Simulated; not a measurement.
# V_N-V_Al in AlN (F-43m), charge −2

One charge state (−2) of a complex in AlN (F-43m), run in a cell of 54 host atoms with 1 N and 1 Al taken out.

Method: plane-wave PAW DFT, r2SCAN, HSE06 and PBE0; relaxation and single points of a defect supercell at fixed charge in a uniform background.

### 1. The starting structure

The cell holds 52 atoms: 26 Al and 26 N. Cell: a = 9.269 Å, b = 9.269 Å, c = 9.269 Å, α = 60.0°, β = 60.0°, γ = 60.0°. It derives from AlN (space group F-43m). Nearest the centre at fractional (0.375, 0.375, 0.542): N28 at 2.38 Å, N12 at 2.38 Å, N24 at 2.38 Å, Al31 at 2.38 Å, Al43 at 2.38 Å, Al27 at 2.38 Å, Al33 at 3.23 Å, Al45 at 3.23 Å. The cell carries charge −2.

Coordinates:

```xyz
52
Lattice="0.0000 6.5542 6.5542 6.5542 0.0000 6.5542 6.5542 6.5542 0.0000" Properties=species:S:1:pos:R:3 pbc="T T T"
Al    0.0000    0.0000    0.0000
N     1.0924    1.0924    1.0924
Al    2.1847    2.1847    0.0000
N     3.2771    3.2771    1.0924
Al    4.3695    4.3695    0.0000
N     5.4618    5.4618    1.0924
Al    2.1847    0.0000    2.1847
N     3.2771    1.0924    3.2771
Al    4.3695    2.1847    2.1847
N     5.4618    3.2771    3.2771
Al    6.5542    4.3695    2.1847
N     7.6466    5.4618    3.2771
Al    4.3695    0.0000    4.3695
N     5.4618    1.0924    5.4618
Al    6.5542    2.1847    4.3695
N     7.6466    3.2771    5.4618
Al    8.7389    4.3695    4.3695
N     9.8313    5.4618    5.4618
Al    0.0000    2.1847    2.1847
N     1.0924    3.2771    3.2771
Al    2.1847    4.3695    2.1847
N     3.2771    5.4618    3.2771
Al    4.3695    6.5542    2.1847
N     5.4618    7.6466    3.2771
Al    2.1847    2.1847    4.3695
N     3.2771    3.2771    5.4618
Al    4.3695    4.3695    4.3695
N     7.6466    7.6466    5.4618
Al    4.3695    2.1847    6.5542
N     5.4618    3.2771    7.6466
Al    6.5542    4.3695    6.5542
N     7.6466    5.4618    7.6466
Al    8.7389    6.5542    6.5542
N     9.8313    7.6466    7.6466
Al    0.0000    4.3695    4.3695
N     1.0924    5.4618    5.4618
Al    2.1847    6.5542    4.3695
N     3.2771    7.6466    5.4618
Al    4.3695    8.7389    4.3695
N     5.4618    9.8313    5.4618
Al    2.1847    4.3695    6.5542
N     3.2771    5.4618    7.6466
Al    4.3695    6.5542    6.5542
N     5.4618    7.6466    7.6466
Al    6.5542    8.7389    6.5542
N     7.6466    9.8313    7.6466
Al    4.3695    4.3695    8.7389
N     5.4618    5.4618    9.8313
Al    6.5542    6.5542    8.7389
N     7.6466    7.6466    9.8313
Al    8.7389    8.7389    8.7389
N     9.8313    9.8313    9.8313
```

The host's dielectric constants go in as inputs: 4.64 for the electrons alone, 8.51 with the ions, computed on the host (DFPT, PBEsol, on the r2SCAN cell), and a cell off the functional's own equilibrium shifts the ionic part.

The cell's shortest repeat is 9.3 Å.

### 2. Relaxation, r2SCAN

Each atom starts 0.05 Å or so off its site in a random direction: a symmetric start keeps its symmetry, and would miss off-centre moves and Jahn–Teller distortions. Forces are taken at one point at (¼, ¼, ¼). The cell holds 2 electrons more than the neutral one, with a uniform background that keeps it neutral on the whole.

qm2.relax/input.yaml reads:

```yaml
crystal:
  lattice:
    - [0.0, 2.18472995, 2.18472995]
    - [2.18472995, 0.0, 2.18472995]
    - [2.18472995, 2.18472995, 0.0]
  atoms:
    - { symbol: Al, position: [0.0, 0.0, 0.0] }
    - { symbol: "N", position: [0.25, 0.25, 0.25] }
  supercell: [3, 3, 3]
  defects: [{ vacancy: 27 }, { vacancy: 28 }]
total_charge: -2
basis:
  ecutwfc: 500
  xc_grid: 2
hamiltonian:
  xc: r2scan
  pseudopotentials: { kind: paw, paw: { folder: soft_1 } }
kpoints:
  mp_grid: { grid: [1, 1, 1], shift: [0.25, 0.25, 0.25] }
scf:
  occupations: { method: fixed }
  max_iter: 100
output:
  forces: true
  charged_corrections:
    epsilon: 4.64
    static_epsilon: 8.51
    defect_position: [0.375, 0.375, 0.541667]
relax:
  f_tol: 0.02
  max_steps: 60
  random_displacement: { amplitude: 0.05, seed: 3561 }
checkpoint:
  write: "../qm2.relax.run"
  compress: false
  write_wavefunctions: true
  write_every: 100000
```

Command:

```bash
$ dft run input.yaml --threads 8 --pin off --max-ram 18841MiB --backend cpu --events-out ev --progress --plain --runs-dir out
```

Numbers of over 12 decimals in the logs are rounded to 6 here.

The log of the run:

```text
[... repeated set-up lines and file paths are left out, and long positions are rounded to six places ...]
Engine: dft, aarch64-unknown-linux-gnu
Pseudopotentials: kind: paw
Pseudopotential: Al, paw, valence charge 3, recommended cutoff 500 eV (meta_gga), soft_1/Al.paw
Pseudopotential: N, paw, valence charge 5, recommended cutoff 500 eV (meta_gga), soft_1/N.paw
Functional definition: r2SCAN
  parameter k0 = 0.174
  parameter k1 = 0.065
  parameter a1 = 4.9479
  exchange = r2scan_x(k0 = k0, k1 = k1, a1 = a1)
  correlation = r2scan_c
Crystal: 52 atoms, lattice volume = 563.102 Å³
Basis set: ecut = 500 eV, 14331 PW (Γ), exchange–correlation on 144×144×144 points (8 copies of the dense FFT grid, shifted against one another)
Bands: 157, of which v1, the nominal top of the filled ones, is band 105 counted from 1 (104 counted from 0)
Symmetry: 1 space group operations
k-points: 1
Non-local potential: Al, projectors of the file, l = 0: 2, l = 1: 2, l = 2: 1
Non-local potential: N, projectors of the file, l = 0: 2, l = 1: 2, l = 2: 1
PAW form: soft (Blöchl's): semilocal exchange-correlation on the pseudo side does not see the compensation charge
PAW frozen core: Al, regenerated for the run's functional (the file was generated under x = pbe(κ = 0.804, μ = 0.219515), c = pbe(β = 0.066725))
PAW frozen core: N, regenerated for the run's functional (the file was generated under x = pbe(κ = 0.804, μ = 0.219515), c = pbe(β = 0.066725))
PAW one-centre angular grid: Al, 302 points (default); XC on 160 Gauss nodes
PAW one-centre angular grid: N, 302 points (default); XC on 160 Gauss nodes
Initial density: superposition of atomic densities (chi_scale 0.1, normalization cell, long waves kept (reshape's long-wave potential 0.13 eV rms))
Initial wavefunctions: pseudopotential atomic-orbital guess
Functional: x = r2scan, c = r2scan; τ floored in thin density (d = 2e-4 eV/Å³)
SCF iter   1: F=—  HF=-24133.192428 eV  |F-HF|=—  |Δ(HF+E_count)|=         —  Δρ=1.22e-1  dr2=1.08e2  dr2_τ=1.32e1  ethr=3.10e-3  ⟨swp⟩=5.0  Hψ=518  notcnv=0  defer=50
preconditioner: auto → Resta (q_TF=auto, 2.315 Å⁻¹)  ε∞=3.3  [insulator: Δε(μ)=3.174 eV  Ē_g=14.883 eV  n_scr=112 (ndim 8)  ℏωp=22.7 eV  f_vac=0.000  ε∞_Penn≈3.3]
SCF iter   2: F=—  HF=-24108.911147 eV  |F-HF|=—  |Δ(HF+E_count)|=    2.43e1  Δρ=4.60e-2  dr2=7.99e0  dr2_τ=2.40e0  ethr=3.10e-3  ⟨swp⟩=4.0  Hψ=350  notcnv=0  defer=48
SCF iter   3: F=—  HF=-24111.068909 eV  |F-HF|=—  |Δ(HF+E_count)|=    2.16e0  Δρ=2.31e-2  dr2=2.06e0  dr2_τ=1.19e-1  ethr=3.10e-3  ⟨swp⟩=3.0  Hψ=225  notcnv=0  defer=49
SCF iter   4: F=—  HF=-24111.375825 eV  |F-HF|=—  |Δ(HF+E_count)|=   3.07e-1  Δρ=7.38e-3  dr2=3.53e-1  dr2_τ=5.17e-2  ethr=9.83e-4  ⟨swp⟩=2.0  Hψ=195  notcnv=0  defer=49
SCF iter   5: F=—  HF=-24111.309131 eV  |F-HF|=—  |Δ(HF+E_count)|=   6.67e-2  Δρ=1.43e-3  dr2=8.44e-3  dr2_τ=8.02e-4  ethr=1.68e-4  ⟨swp⟩=2.0  Hψ=249  notcnv=0  defer=50
SCF iter   6: F=—  HF=-24111.311030 eV  |F-HF|=—  |Δ(HF+E_count)|=   1.90e-3  Δρ=4.17e-4  dr2=1.11e-3  dr2_τ=8.80e-5  ethr=4.02e-6  ⟨swp⟩=2.0  Hψ=191  notcnv=0  defer=50
SCF iter   7: F=—  HF=-24111.311065 eV  |F-HF|=—  |Δ(HF+E_count)|=   3.47e-5  Δρ=1.55e-4  dr2=1.39e-4  dr2_τ=1.85e-5  ethr=5.29e-7  ⟨swp⟩=2.0  Hψ=209  notcnv=0  defer=50
SCF iter   8: F=-24111.311052 eV  HF=-24111.311054 eV  |F-HF|=2.06e-6  |Δ(HF+E_count)|=   1.10e-5  Δρ=3.44e-5  dr2=6.26e-6  dr2_τ=7.50e-7  ethr=4.76e-9  ⟨swp⟩=3.0  Hψ=585  notcnv=0
SCF 1 converged in 8 iterations: F = -24111.311052 eV  dr2 = 6.26e-6
  greatest PAW one-centre occupation: 0.801 electrons in one spin orbital (limit 2), on the N atom at site 27 (counted from 0), in its partial waves of l = 0
relax step   1: F+E_penalty+E_count = -24111.31105190 eV  Δ(F+E_penalty+E_count) = +0.000e0 eV  max|allowed force component| = 2.693e0 eV/Å  Δτ_max = 0.0000 Å  (8 SCF iters, dr2 threshold 1.00e-5 eV, accepted)
[... the SCF cycles and remarks between the steps are left out from here to the last step ...]
relax step   2: F+E_penalty+E_count = -24113.23058477 eV  Δ(F+E_penalty+E_count) = -1.920e0 eV  max|allowed force component| = 1.208e0 eV/Å  Δτ_max = 0.1415 Å  (6 SCF iters, dr2 threshold 1.00e-4 eV, accepted)
relax step   3: F+E_penalty+E_count = -24113.85366094 eV  Δ(F+E_penalty+E_count) = -6.231e-1 eV  max|allowed force component| = 1.891e-1 eV/Å  Δτ_max = 0.0897 Å  (6 SCF iters, dr2 threshold 9.12e-5 eV, accepted)
relax step   4: F+E_penalty+E_count = -24113.85397209 eV  Δ(F+E_penalty+E_count) = -3.111e-4 eV  max|allowed force component| = 1.107e-1 eV/Å  Δτ_max = 0.0242 Å  (6 SCF iters, dr2 threshold 2.24e-6 eV, accepted)
relax step   5: F+E_penalty+E_count = -24113.86177825 eV  Δ(F+E_penalty+E_count) = -7.806e-3 eV  max|allowed force component| = 5.657e-2 eV/Å  Δτ_max = 0.0199 Å  (6 SCF iters, dr2 threshold 7.67e-7 eV, accepted)
relax step   6: F+E_penalty+E_count = -24113.86307137 eV  Δ(F+E_penalty+E_count) = -1.293e-3 eV  max|allowed force component| = 6.469e-3 eV/Å  Δτ_max = 0.0034 Å  (5 SCF iters, dr2 threshold 8.35e-7 eV, accepted)
iter 1 solved again at ethr=5.80e-11 eV; its pass at ethr=3.10e-3 eV (dr2=1.22e-7 eV) is discarded
SCF iter   1: F=—  HF=-24113.863071 eV  |F-HF|=—  |Δ(HF+E_count)|=         —  Δρ=4.39e-6  dr2=1.22e-7  dr2_τ=1.83e-8  ethr=5.80e-11  ⟨swp⟩=1.0  Hψ=371  notcnv=0  defer=47
SCF iter   2: F=-24113.863071 eV  HF=-24113.863071 eV  |F-HF|=8.88e-10  |Δ(HF+E_count)|=   1.70e-8  Δρ=1.52e-6  dr2=1.83e-8  dr2_τ=2.76e-9  ethr=4.76e-11  ⟨swp⟩=2.0  Hψ=459  notcnv=0
SCF 7 converged in 2 iterations: F = -24113.863071 eV  dr2 = 1.83e-8
relax step   7: F+E_penalty+E_count = -24113.86307142 eV  Δ(F+E_penalty+E_count) = -5.024e-8 eV  max|allowed force component| = 6.432e-3 eV/Å  Δτ_max = 0.0000 Å  (2 SCF iters, accepted)
NSCF: frozen V_eff on 1 k-points
the band table was solved once a step of the walk had ended and its energy, with any forces and stress, was formed, with the checks that follow a solve (946 applications of the Hamiltonian). They found nothing against the state; [...]
iter 1 solved again at ethr=8.71e-12 eV; its pass at ethr=3.10e-3 eV (dr2=1.83e-8 eV) is discarded
SCF iter   1: F=—  HF=-24113.863071 eV  |F-HF|=—  |Δ(HF+E_count)|=         —  Δρ=1.52e-6  dr2=1.83e-8  dr2_τ=2.76e-9  ethr=8.71e-12  ⟨swp⟩=1.0  Hψ=438  notcnv=0
SCF iter   2: F=-24113.863071 eV  HF=-24113.863071 eV  |F-HF|=1.19e-9  |Δ(HF+E_count)|=   2.14e-9  Δρ=9.79e-7  dr2=7.37e-9  dr2_τ=1.10e-10  ethr=8.69e-12  ⟨swp⟩=3.0  Hψ=270  notcnv=0
SCF 8 converged in 2 iterations: F = -24113.863071 eV  dr2 = 7.37e-9
NSCF: frozen V_eff on 1 k-points
the band table was solved once a step of the walk had ended and its energy, with any forces and stress, was formed, with the checks that follow a solve (638 applications of the Hamiltonian). They found nothing against the state; [...]
SCF converged after 2 iterations
Free energy (F): -24113.863071 eV
Harris-Foulkes:  -24113.863071 eV  (|F-HF|=1.19e-9)
Internal energy: -24113.863071 eV  (E = F + TS)
E sigma→0 (E₀):  -24113.863071 eV
Fermi energy:    7.870292 eV
--- Per-component energies (eV) ---
  E_band       = 231.153199
  E_kinetic    = 4125.281629
  E_local      = -5916.140638  (includes V_loc(G=0)·N_el)
  E_nonlocal   = 1137.954693
  E_hartree    = 2222.659463
  E_xc         = -2516.938798
  E_vxc        = -3083.722845  (∫ρ·V_xc dr)
  E_paw        = -15731.929636  (= ΣΔE_a)
  E_vpaw       = -642.271504  (= ΣTr[D̂ρ^β])
  E_aug_tail   = -0.000121  (compensation charges beyond the density's cutoff)
  E_vtau       = 164.733181  (kinetic-family band-sum trace: ∫τ·v_τ [+ j·A + Jᵃ·Aᵃ] dr)
  E_ewald      = -7432.418168
  E_core_change = -2.331495  (= ΣΔE_core)
  E_smearing   = -0.000000  (= −TS)
  E_closure    = 0.000000  (closes the sum)
  E_deformation_potential = -33.121952  (in the stress; not in F)
  Σ components = -24113.863071   (vs F -24113.863071, Δ=0.00e0)
--- Forces (eV/Å), atoms counted from 1 ---
  atom   1  Al    -0.00193150    -0.00080940     0.00295577
  atom   2  N      0.00017088     0.00095665     0.00136073
  [... 9 atoms left out ...]
  atom  12  N      0.00212946    -0.00019392     0.00008335
  [... 11 atoms left out ...]
  atom  24  N      0.00224415    -0.00064669    -0.00177129
  [... 2 atoms left out ...]
  atom  27  Al     0.00301121    -0.00124040    -0.00615544
  atom  28  N      0.00241531     0.00092648    -0.00585363
  [... 2 atoms left out ...]
  atom  31  Al     0.00405176    -0.00389102    -0.00268725
  atom  32  N      0.00019786     0.00151369     0.00139204
  atom  33  Al     0.00253437     0.00054941     0.00067199
  [... 5 atoms left out ...]
  atom  39  Al    -0.00001822     0.00112986    -0.00241147
  [... 3 atoms left out ...]
  atom  43  Al    -0.00073714     0.00058965    -0.00070147
  [... 1 atom left out ...]
  atom  45  Al     0.00276069     0.00159641     0.00055579
  [... 7 atoms left out ...]
  max |Σ_I F_I| component: 1.43e-2 eV/Å
--- Charged-cell corrections in eV (Makov–Payne, q = -2.000 e, ε = 8.510) ---
  F (periodic)     = -24113.863071  (uncorrected; the corrections below are reported, never added to it)
  E_corr1          = +1.183667  (monopole, q²α_M/2εL)
  F Makov-Payne    = -24112.679405  (F + E_corr1; no measured alignment; for a localised charge, not one spread in a band: unchecked)
  no potential alignment in this run, which stands beside a crystal: run the host's input off dft write-host-input, and read the two finished runs by dft place-levels (neither reads a slab, a wire or a sheet, whose cell leaves a vacuum)
--- Band table (eV) ---
  k-point 0: bands = ["-9.4222", "-8.7006", "-8.3525", "-8.3391", [... 149 left out ...] "17.4765", "17.4840", "17.8603", "17.9761"]
--- Relaxed structure (7 steps of the walk, 7 accepted, 0 SCFs on fresh bases) ---
  F+E_penalty+E_count = -24113.86307142 eV   max|allowed force component| = 6.432e-3 eV/Å
  atoms:
    - { symbol: Al, position: [0.001891, 0.001779, -0.002675] }
    - { symbol: N, position: [0.083859, 0.083724, 0.083657] }
    [... 9 atoms left out ...]
    - { symbol: N, position: [0.063274, 0.424757, 0.755670] }
    [... 11 atoms left out ...]
    - { symbol: N, position: [0.424932, 0.063079, 0.755709] }
    [... 2 atoms left out ...]
    - { symbol: Al, position: [0.336656, 0.336503, 0.334442] }
    - { symbol: N, position: [0.425268, 0.425084, 0.757545] }
    [... 2 atoms left out ...]
    - { symbol: Al, position: [0.336724, 0.660699, 0.333157] }
    - { symbol: N, position: [0.417182, 0.749267, 0.415504] }
    - { symbol: Al, position: [0.335441, 0.660327, 0.668971] }
    [... 5 atoms left out ...]
    - { symbol: Al, position: [0.660844, 0.002924, 0.668344] }
    [... 3 atoms left out ...]
    - { symbol: Al, position: [0.660897, 0.336557, 0.333134] }
    [... 1 atom left out ...]
    - { symbol: Al, position: [0.660510, 0.335282, 0.668950] }
    [... 7 atoms left out ...]
```

Run time: 24 s. Hardware: 8 threads of Arm Neoverse V2, shared host; peak memory 1.2 GiB.

The steps of the relaxation:

```
step  energy less that of the first step (eV)  largest force component (eV/Å)
   1                                   0.0000                          2.6930
   2                                  -1.9195                          1.2081
   3                                  -2.5426                          0.1891
   4                                  -2.5429                          0.1107
   5                                  -2.5507                          0.0566
   6                                  -2.5520                          0.0065
   7                                  -2.5520                          0.0064
```

The atoms that moved most (Å, from the sites as typed, ahead of the random displacement, the mean shift of all atoms taken out):

```
atom      dx      dy      dz  length
 N28   0.106   0.106   0.103   0.182
 N24  -0.094   0.092  -0.087   0.158
 N12   0.091  -0.094  -0.087   0.157
 Al7  -0.036  -0.023   0.036   0.056
Al19  -0.023  -0.036   0.036   0.056
Al27   0.029   0.029   0.034   0.054
Al33  -0.025   0.029  -0.036   0.053
Al45   0.029  -0.025  -0.036   0.052
```

The largest force component ends at 0.0064 eV/Å, within the tolerance of 0.02 eV/Å. The energy fell by 2.55 eV, counted from the randomly displaced start.

The atoms nearest to the centre after the run:

```
atom  distance (Å)
Al27         2.332
Al31         2.346
Al43         2.347
 N12         2.519
 N24         2.521
 N28         2.552
Al11         3.191
Al23         3.192
Al17         3.195
Al39         3.196
Al33         3.200
Al45         3.201
 N10         3.216
 N22         3.217
 N16         3.222
 N38         3.224
```

(Continued in part 2 of 2.)

[Logs are printed without paths, hosts, clocks, repeated set-up lines and the standing remarks that a program may print on its own settings, such as how far it seeks lower states.]

[Hosts, paths, dates, database ids (printed as entryN), source tags and the programs' standing remarks are cut or masked in the printed files.]

[A defect's name tells the site on which it was built; relaxed atoms can leave that site.]

[For some hosts the program warned that the k-mesh of the response run may be too coarse for force constants and the static dielectric constant; such warnings are not shown here.]
